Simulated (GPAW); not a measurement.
**Near-edge structure at the Ga K edge of GaP (F-43m)**

How does the Ga K edge of GaP (F-43m) move when the bonds are compressed or stretched?

Method: X-ray absorption from dipole matrix elements to empty bands, plane-wave PAW PBE, in GPAW 26.7.0.

### Step 1. The structure

The structure is cubic, space group F-43m (No. 216). The conventional cell has a = 5.451 Å, b = 5.451 Å, c = 5.451 Å, α = 90.00°, β = 90.00°, γ = 90.00°. Nearest to Ga lie 4 P at 2.36 Å. Nearest to P lie 4 Ga at 2.36 Å. Farther neighbours are not listed.

### Step 2. Ground state of the crystal

The ground state comes first: it tells whether the system has a gap, which decides how the excited electron is treated.

scf.py

```python
import numpy as np
from ase import Atoms
from ase.parallel import parprint, paropen
from gpaw import GPAW, PW, FermiDirac, Mixer, MixerDif, setup_paths
from gpaw.test import gen
setup_paths.insert(0, '.')
gen('Ga', name='nch1s', xcname='PBE', corehole=(1, 0, 0), write_xml=True)
from gpaw.mpi import world
world.barrier()

atoms = Atoms('GaP',
    cell=[[0, 2.72525, 2.72525],
     [2.72525, 0, 2.72525],
     [2.72525, 2.72525, 0]],
    scaled_positions=[[0, 0, 0],
     [0.75, 0.75, 0.75]],
    pbc=True)
atoms.calc = calc = GPAW(legacy_gpaw=True, mode=PW(430, force_complex_dtype=True), xc='PBE', setups={0: 'nch1s'},
    kpts={'size': (8, 8, 8), 'gamma': True}, occupations=FermiDirac(0.05),
    charge=0, mixer=Mixer(0.1, 5, 50), maxiter=150,
    convergence={'density': 0.0001, 'eigenstates': 1e-6}, txt='scf.txt')
energy = atoms.get_potential_energy() + calc.get_reference_energy()
ef = calc.get_fermi_level()
out = dict(energy=energy, fermi=ef, forces=atoms.get_forces().tolist())
parprint(f'all-electron energy {energy:.4f} eV, Fermi level {ef:.4f} eV')
ev = np.array([[calc.get_eigenvalues(k, s) for k in range(len(calc.get_ibz_k_points()))] for s in range(calc.get_number_of_spins())])
out['homo'], out['lumo'], out['counts'] = ev[ev < ef].max(), ev[ev > ef].min(), sorted(set((ev < ef).sum((0, 2)).tolist()))
out['filled'] = (ev[:, 0] < ef).sum(1).tolist()
import json
with paropen('out.json', 'w') as f:
    json.dump(out, f)
```

Launch:

```bash
$ OMP_NUM_THREADS=1 mpirun -n 4 gpaw python scf.py
```

Numbers of over 12 decimals in the logs are rounded to 6 here.

The log of the run:

```text
Input parameters:
  convergence: {density: 0.0001,
                eigenstates: 1e-06}
  kpts: {gamma: True,
         size: (8, 8, 8)}
  maxiter: 150
  mixer: {backend: pulay,
          beta: 0.1,
          method: separate,
          nmaxold: 5,
          weight: 50}
  mode: {ecut: 430.0,
         force_complex_dtype: True,
         name: pw}
  occupations: {fixmagmom: False,
                name: fermi-dirac,
                width: 0.05}
  setups: {0: nch1s}
  xc: PBE

Initialize ...

[... PAW data sets ...]

Reference energy: -62187.585926  # eV

Spin-paired calculation

[... convergence settings ...]
Symmetries present (total): 24
  [... symmetry matrices ...]

512 k-points: 8 x 8 x 8 Monkhorst-Pack grid + [1/16,1/16,1/16]
29 k-points in the irreducible part of the Brillouin zone
       k-points in crystal coordinates                weights
   0:     0.00000000    0.00000000    0.00000000          1/512
   1:     0.12500000    0.12500000    0.00000000          6/512
   2:     0.12500000    0.12500000    0.12500000          8/512
   3:     0.25000000    0.12500000    0.12500000         12/512
   4:     0.25000000    0.25000000    0.00000000          6/512
   5:     0.25000000    0.25000000    0.12500000         24/512
   6:     0.25000000    0.25000000    0.25000000          8/512
   7:     0.37500000    0.25000000   -0.37500000         24/512
   8:     0.37500000    0.25000000    0.12500000         24/512
   9:     0.37500000    0.25000000    0.25000000         24/512
          ...
  28:     0.50000000    0.50000000    0.50000000          4/512

Wave functions: Plane wave expansion
  Cutoff energy: 430.000 eV
  Number of coefficients (min, max): 790, 869
  Pulay-stress correction: 0.000000 eV/Ang^3 (de/decut=0.000000)
  Using FFTW library
  Wavefunction extrapolation:
    Improved wavefunction reuse through dual PAW basis

Occupation numbers: Fermi-Dirac:
  width: 0.0500  # eV

Eigensolver
   Davidson(niter=2)

Densities:
  Coarse grid: 20*20*20 grid
  Fine grid: 40*40*40 grid
  Total Charge: 0.000000

Density mixing:
  Method: separate
  Backend: pulay
  Linear mixing parameter: 0.1
  old densities: 5
  Width of damping distribution: 1.1
  Damping of long wavelength oscillations: 50

[... Hamiltonian set-up ...]
Number of atoms: 2
Number of atomic orbitals: 8
Number of bands in calculation: 8
Number of valence electrons: 8
Bands to converge: occupied

... initialized

Initializing position-dependent things.

Density initialized from atomic densities
Creating initial wave functions:
  8 bands from LCAO basis set

                    P

       Ga

Atomic positions and initial magnetic moments

Positions:
   0 Ga     0.000000    0.000000    0.000000    ( 0.0000,  0.0000,  0.0000)
   1 P      4.087875    4.087875    4.087875    ( 0.0000,  0.0000,  0.0000)

Unit cell:
           periodic     x           y           z      points  spacing
  1. axis:    yes    0.000000    2.725250    2.725250    20     0.1573
  2. axis:    yes    2.725250    0.000000    2.725250    20     0.1573
  3. axis:    yes    2.725250    2.725250    0.000000    20     0.1573

  Lengths:   3.854086   3.854086   3.854086
  Angles:   60.000000  60.000000  60.000000

Effective grid spacing dv^(1/3) = 0.1717

iter:   1    -9.209941
iter:   2    -9.150734   -1.91  -0.81
iter:   3    -9.058397   -1.55  -0.87
iter:   4    -9.033945   -2.84  -1.34
iter:   5    -9.036512   -2.94  -1.36
iter:   6    -9.036157c  -3.95  -2.00
iter:   7    -9.035741c  -4.45  -2.25
iter:   8    -9.035637c  -4.80  -2.63
iter:   9    -9.035639c  -6.31c -3.35
iter:  10    -9.035639c  -7.33c -3.44
iter:  11    -9.035641c  -6.92c -3.52
iter:  12    -9.035641c  -8.41c -4.27c

Converged after 12 iterations.

Dipole moment: (3.024403, 3.024403, 3.024403) |e|*Ang

Energy contributions relative to reference atoms: (reference = -62187.585926)

Kinetic:        +24.599240
Potential:      -21.590716
External:        +0.000000
XC:             -12.057551
Entropy (-ST):   -0.000000
Local:           +0.013386
SIC:             +0.000000
--------------------------
Free energy:     -9.035641
Extrapolated:    -9.035641

Showing only first 2 kpts
 Kpt  Band  Eigenvalues  Occupancy
  0     2      4.95372    2.00000
  0     3      4.95372    2.00000
  0     4      6.84864    0.00000
  0     5      8.88583    0.00000

  1     2      4.30733    2.00000
  1     3      4.30733    2.00000
  1     4      7.98346    0.00000
  1     5      8.50372    0.00000

Fermi level: 5.75678

Gap: 1.669 eV
Transition (v -> c):
  (s=0, k=0, n=3, [0.00, 0.00, 0.00]) -> (s=0, k=24, n=4, [0.50, 0.50, 0.00])
Direct/indirect transitions are different
Direct gap: 1.895 eV
Transition at: (s=0, k=0, n=3, [0.00, 0.00, 0.00])

Forces in eV/Ang:
  0 Ga    0.00000   -0.00000   -0.00000
  1 P    -0.00000    0.00000   -0.00000
Scalar-relativistic atomic PBE calculation for Ga (Gallium, Z=31)
Core hole in 1s state (1s occupation: 2.0)
600 radial gridpoints.
|------------------------------------------------|
|------------------------------------------------|
[... the atom generator's iteration count ...]

Energy contributions:
-------------------------
Kinetic:    +1975.818718
XC:           -75.460039
Potential:  -3843.834555
-------------------------
Total:      -1943.475875

state      eigenvalue         ekin         rmax
-----------------------------------------------
1s^2.0 :  -375.738345   483.145156        0.032
2s^2.0 :   -46.372143    92.242833        0.182
2p^6.0 :   -40.383279    89.841965        0.146
3s^2.0 :    -5.441135    20.702678        0.565
3p^6.0 :    -3.633356    18.380252        0.567
3d^10.0:    -0.703962    12.956549        0.533
4s^2.0 :    -0.328732     1.921093        1.895
4p^1.0 :    -0.094810     0.896399        2.539
-----------------------------------------------
(units: Bohr and Hartree)

Generating PAW setup
Kinetic energy of the core from tauc = 1991.443120
Cutoffs:
rc(s)=2.200
rc(p)=2.200
rc(d)=2.200
rc(vbar)=1.980
rc(comp)=2.200
rc(nct)=2.200

Kinetic energy of the core states: 1971.080133
Charge: 0.0
Core electrons: 28.0
Valence electrons: 3.0
Pseudo-core charge: 1.922205
Shape function alpha=2.066
Pseudo-electron charge 5.203998
state    eigenvalue         norm
--------------------------------
4s(2) :    -0.328732     1.135119
*s    :     0.671268
4p(1) :    -0.094810     1.011555
*p    :     0.905190
*d    :     0.000000
--------------------------------

Diagonalizing with gridspacing h=0.050

state   all-electron     PAW
-------------------------------
4s:      -0.328732    -0.328886
4p:      -0.094810    -0.094897
*d:                    0.028969
*f:                    0.063419
-------------------------------
all-electron energy -62196.6216 eV, Fermi level 5.7568 eV
```

The job ended after 3.7 s (4 MPI ranks of Arm Neoverse V2, shared host; peak memory 0.16 GiB; 14 s of CPU time).

The mesh shows a gap of 1.67 eV, so the hole is first treated in a charged cell, without the excited electron.

### Step 3. Supercell without a hole, the energy reference

The photon energy needs a difference of total energies, so the cell and mesh of the coming hole run are first run without a hole.

scf.py, as its differences from that of step 2:

```diff
@@ -10,11 +10,17 @@
 
-atoms = Atoms('GaP',
-    cell=[[0, 2.72525, 2.72525],
-     [2.72525, 0, 2.72525],
-     [2.72525, 2.72525, 0]],
+atoms = Atoms('Ga4P4',
+    cell=[[0, -5.4505, 0],
+     [-5.4505, 0, 0],
+     [0, 0, -5.4505]],
     scaled_positions=[[0, 0, 0],
-     [0.75, 0.75, 0.75]],
+     [0.5, 0, 0.5],
+     [0, 0.5, 0.5],
+     [0.5, 0.5, 0],
+     [0.25, 0.25, 0.25],
+     [0.75, 0.25, 0.75],
+     [0.25, 0.75, 0.75],
+     [0.75, 0.75, 0.25]],
     pbc=True)
 atoms.calc = calc = GPAW(legacy_gpaw=True, mode=PW(430, force_complex_dtype=True), xc='PBE', setups={0: 'nch1s'},
-    kpts={'size': (8, 8, 8), 'gamma': True}, occupations=FermiDirac(0.05),
+    kpts={'size': (3, 3, 3), 'gamma': True}, occupations=FermiDirac(0.02),
     charge=0, mixer=Mixer(0.1, 5, 50), maxiter=150,
```

The log of the run:

```text
Input parameters:
  convergence: {density: 0.0001,
                eigenstates: 1e-06}
  kpts: {gamma: True,
         size: (3, 3, 3)}
  maxiter: 150
  mixer: {backend: pulay,
          beta: 0.1,
          method: separate,
          nmaxold: 5,
          weight: 50}
  mode: {ecut: 430.0,
         force_complex_dtype: True,
         name: pw}
  occupations: {fixmagmom: False,
                name: fermi-dirac,
[...]
4s(2) :    -0.328732     1.135119
*s    :     0.671268
4p(1) :    -0.094810     1.011555
*p    :     0.905190
*d    :     0.000000
--------------------------------

Diagonalizing with gridspacing h=0.050

state   all-electron     PAW
-------------------------------
4s:      -0.328732    -0.328886
4p:      -0.094810    -0.094897
*d:                    0.028969
*f:                    0.063419
-------------------------------
all-electron energy -248786.4196 eV, Fermi level 5.4569 eV
[key lines of the parts left out:]
Converged after 18 iterations.
Dipole moment: (-0.000000, -0.000000, -0.000000) |e|*Ang
Free energy:    -36.078072
Fermi level: 5.45691
```

Run time: 6.2 s. Hardware: 4 MPI ranks; peak memory 0.2 GiB; 25 s of CPU time.

Reference energy: -248786.420 eV with the cores included.

(Part 1 of 3 ends here.)

[Banner, clock and machine lines of the logs are left out without a mark of their own.]

[Logs are printed without paths, hosts, clocks, repeated set-up lines and the standing remarks that a program may print on its own settings, such as how far it seeks lower states.]

[Hosts, paths, dates, database ids (printed as entryN), source tags and the programs' standing remarks are cut or masked in the printed files.]

[Lists of maxima count a maximum above −3 eV only where it reaches 4 % of the highest in the window and stands out from its surroundings by 2 % of it (1.5 % where it reaches 55 %); shoulders and weaker maxima are passed over, and of the rest the first, up to two pre-edge ones and the few strongest are named.]
